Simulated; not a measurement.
# Ag(111) / 1 layer Au(111) / Ag(111): conductance against the span of the transmission's k-mesh, part 2 of 2

A convergence study of Ag(111) / 1 layer Au(111) / Ag(111) over the span of the transmission's k-mesh.

unnamed code; plane-wave DFT, PBE, PAW files; ballistic transport by layer matching (Landauer), zero bias.

So far, junction conductance per cell (G₀): step 4 (rung 3) 0.792; step 5 (rung 4) 0.753. Also lead conductance per cell (G₀): step 4 0.836; step 5 0.797.

## (6) Rung 5

This rung of a ladder sets the span of the transmission's k-mesh to 100 Å.

input.yaml

```yaml
crystal:
  lattice:
    - [2.8893797293, 0.0, 0.0]
    - [-1.4446898646, 2.5022762467, 0.0]
    - [0.0, 0.0, 21.2187749985]
  atoms:
    - { symbol: Ag, position: [0.0, 0.0, 0.0555915379] }
    - { symbol: Ag, position: [0.3333333333, 0.6666666667, 0.1667746138] }
    - { symbol: Ag, position: [0.6666666667, 0.3333333333, 0.2779576896] }
    - { symbol: Ag, position: [0.0, 0.0, 0.3891407655] }
    - { symbol: Au, position: [0.3333333333, 0.6666666667, 0.5] }
    - { symbol: Ag, position: [0.6666666667, 0.3333333333, 0.6108592345] }
    - { symbol: Ag, position: [0.0, 0.0, 0.7220423104] }
    - { symbol: Ag, position: [0.3333333333, 0.6666666667, 0.8332253862] }
    - { symbol: Ag, position: [0.6666666667, 0.3333333333, 0.9444084621] }
kpoints:
  mp_grid: { grid: [12, 12, 2] }
hamiltonian:
  xc: pbe
scf:
  occupations: { method: fermi_dirac, width: 0.1 }
output:
  transmission:
    leads: [[0, 1]]
    kmesh: [40, 40]
    e_range: [-0.27, 0.27]
    de: 0.036
```

Command:

```
> dft run input.yaml --threads 4 --pin off --max-ram 8192MiB --backend cpu --events-out ev --progress --plain --runs-dir out
```

Numbers of over 12 decimals in the logs are rounded to 6 here.

Output:

```text
[...]
Crystal: 9 atoms, lattice volume = 153.412 Å³
Basis set: ecut = 420 eV, 2987 PW (Γ)
Bands: 103, of which v1, the nominal top of the filled ones, is band 86 counted from 1 (85 counted from 0)
Symmetry: 12 space group operations
[...]
k-points: 38 of 288
[...]
--- Transmission ---
  basis      : 61 plane waves across, 27 finite elements along
  points     : 154, standing for a mesh of 40 x 40
[...]
filled         : 50.6 meV under the level at which it is neutral
    channels       : 8.156250e-1 a spin
[...]
slowest decay  : 0.0324 /Å at (0.0500, 0.0250)
  junction   : crystal 0 to crystal 0, 0.70 to 19.56 Å
    transmission   : 7.546829e-1 a spin
[...]
resistance     : 8.6448e-5 Ω µm² beyond half of each lead's own
[key lines of the parts left out:]
SCF converged after 8 iterations
Free energy (F): -73873.759046 eV
Fermi energy:    17.720831 eV
```

The job ended after 87 s (4 threads of Arm Neoverse N1, shared host; peak memory 0.82 GiB).

This step gave:

| Property | Result |
| --- | --- |
| ballistic conductance of the lead | 8.66e14 S/m² |
| estimated errors of the lead's conductance | 0, 1.1, 1.8 % (band edges, k-mesh, distance from neutral) |
| lead conductance per cell | 0.8080 G₀ |
| conductance of the junction | 8.06e14 S/m² |
| junction conductance per cell | 0.7517 G₀ |
| estimated errors of the junction's conductance | 0, 0, 1.2, 0.3, 2.3 % (energy step, band edges, k-mesh, leads' steps, distance from neutral) |
| area resistance that the stack adds (contact term taken off, spin by spin) | 0.08645 fΩ m² |

Per spin. Table of transmission, zone mean by energy, zero at the Fermi level:

```
energy (eV)  transmission, zone mean
     -0.270                    0.732
     -0.234                    0.733
     -0.198                    0.734
     -0.162                    0.733
     -0.126                    0.734
     -0.090                    0.735
     -0.054                    0.741
     -0.018                    0.737
      0.018                    0.755
      0.054                    0.777
      0.090                    0.780
      0.126                    0.783
      0.162                    0.784
      0.198                    0.786
      0.234                    0.786
      0.270                    0.779
```

The conductance of the junction is 8.1e14 S/m², 0.24 % under the 8.1e14 S/m² of the last finished run, within the error estimates, leads' steps apart, of 5.8 and 2.3 %.

## (7) Rung 6

This rung of a ladder sets the span of the transmission's k-mesh to 150 Å.

input.yaml: that of step 6 with these lines changed.

```diff
@@ -24,3 +24,3 @@
     leads: [[0, 1]]
-    kmesh: [40, 40]
+    kmesh: [60, 60]
     e_range: [-0.27, 0.27]
```

Output:

```text
[...]
Crystal: 9 atoms, lattice volume = 153.412 Å³
Basis set: ecut = 420 eV, 2987 PW (Γ)
Bands: 103, of which v1, the nominal top of the filled ones, is band 86 counted from 1 (85 counted from 0)
Symmetry: 12 space group operations
[...]
k-points: 38 of 288
[...]
--- Transmission ---
  basis      : 61 plane waves across, 27 finite elements along
  points     : 331, standing for a mesh of 60 x 60
[...]
filled         : 53.1 meV under the level at which it is neutral
    channels       : 8.041667e-1 a spin
[...]
slowest decay  : 0.0280 /Å at (0.4500, 0.0833)
  junction   : crystal 0 to crystal 0, 0.70 to 19.56 Å
    transmission   : 7.602385e-1 a spin
[...]
resistance     : 6.9777e-5 Ω µm² beyond half of each lead's own
[key lines of the parts left out:]
SCF converged after 8 iterations
Free energy (F): -73873.759046 eV
Fermi energy:    17.720831 eV
```

The job ended after 2.9 min (4 threads; peak memory 0.82 GiB).

Numbers from this step:

| Property | Result |
| --- | --- |
| ballistic conductance of the lead | 8.63e14 S/m² |
| estimated errors of the lead's conductance | 0, 1.5, 0 % (band edges, k-mesh, distance from neutral) |
| lead conductance per cell | 0.8054 G₀ |
| conductance of the junction | 8.14e14 S/m² |
| junction conductance per cell | 0.7596 G₀ |
| estimated errors of the junction's conductance | 0.1, 0, 1.4, 0.1, 0.2 % (energy step, band edges, k-mesh, leads' steps, distance from neutral) |
| area resistance that the stack adds (contact term taken off, spin by spin) | 0.06978 fΩ m² |

The conductance of the junction is 8.1e14 S/m², 1.1 % over the 8.1e14 S/m² of the last finished run, within the error estimates, leads' steps apart, of 2.3 and 1.4 %.

## (8) All levels side by side

Times are for 4 threads of Arm Neoverse N1, shared host. The runs compared:

```
no.  rung (Å)  conductance of the junction (S/m²)  area resistance that the stack adds (contact term taken off, spin by spin) (fΩ m²)     time  memory (GiB)
  1        35                             8.49e14                                                                             0.06175     25 s          0.82
  2        60                             8.07e14                                                                             0.06711     43 s          0.82
  3       100                             8.06e14                                                                             0.08645     87 s          0.82
  4       150                             8.14e14                                                                             0.06978  2.9 min          0.82
```

The runs together. Table of transmission, zone mean by energy, zero at the Fermi level:

```
energy (eV)     35     60    100    150
     -0.270  0.787  0.753  0.732  0.723
     -0.234  0.793  0.748  0.733  0.725
     -0.198  0.796  0.751  0.734  0.725
     -0.162  0.798  0.752  0.733  0.730
     -0.126  0.799  0.753  0.734  0.750
     -0.090  0.799  0.753  0.735  0.756
     -0.054  0.799  0.754  0.741  0.758
     -0.018  0.799  0.754  0.737  0.760
      0.018  0.798  0.754  0.755  0.760
      0.054  0.769  0.749  0.777  0.761
      0.090  0.768  0.754  0.780  0.761
      0.126  0.768  0.755  0.783  0.762
      0.162  0.768  0.755  0.784  0.768
      0.198  0.768  0.746  0.786  0.783
      0.234  0.768  0.746  0.786  0.790
      0.270  0.768  0.747  0.779  0.790
```

## (9) What came out

| Item | Value |
| --- | --- |
| conductance, span of the transmission's k-mesh 35 | 0.8490×10¹⁵ S/m² |
| conductance, span of the transmission's k-mesh 60 | 0.8075×10¹⁵ S/m² |
| conductance, span of the transmission's k-mesh 100 | 0.8056×10¹⁵ S/m² |
| conductance, span of the transmission's k-mesh 150 | 0.8141×10¹⁵ S/m² |

In words: Over the ladder the conductance spans 16 %. Distance from the last rung (150, 2.9 min): 10: 15 % in 16 s; 20: 12 % in 19 s; 35: 4.3 % in 25 s; 60: 0.81 % in 43 s; 100: 1.0 % in 87 s. From 60 on, every rung lies within 2 % of the last, at 25 % of its time. The area resistance, a difference of two terms and so more sensitive, spans 0.0618 to 0.0864 fΩ m² over the rungs at advised settings. The last rung is a reference, not a proven limit, and errors from the settings that all rungs share don't show in this ladder. Spin-orbit coupling is left out, which matters for Au. Among the rungs at advised settings, the program's error estimates for the conductances, leads' steps apart, run from 1.4 to 11 %.

[Logs are printed without paths, hosts, clocks, repeated set-up lines and the standing remarks that a program may print on its own settings, such as how far it seeks lower states.]

[Hosts, paths, dates, database ids (printed as entryN), source tags and the programs' standing remarks are cut or masked in the printed files.]
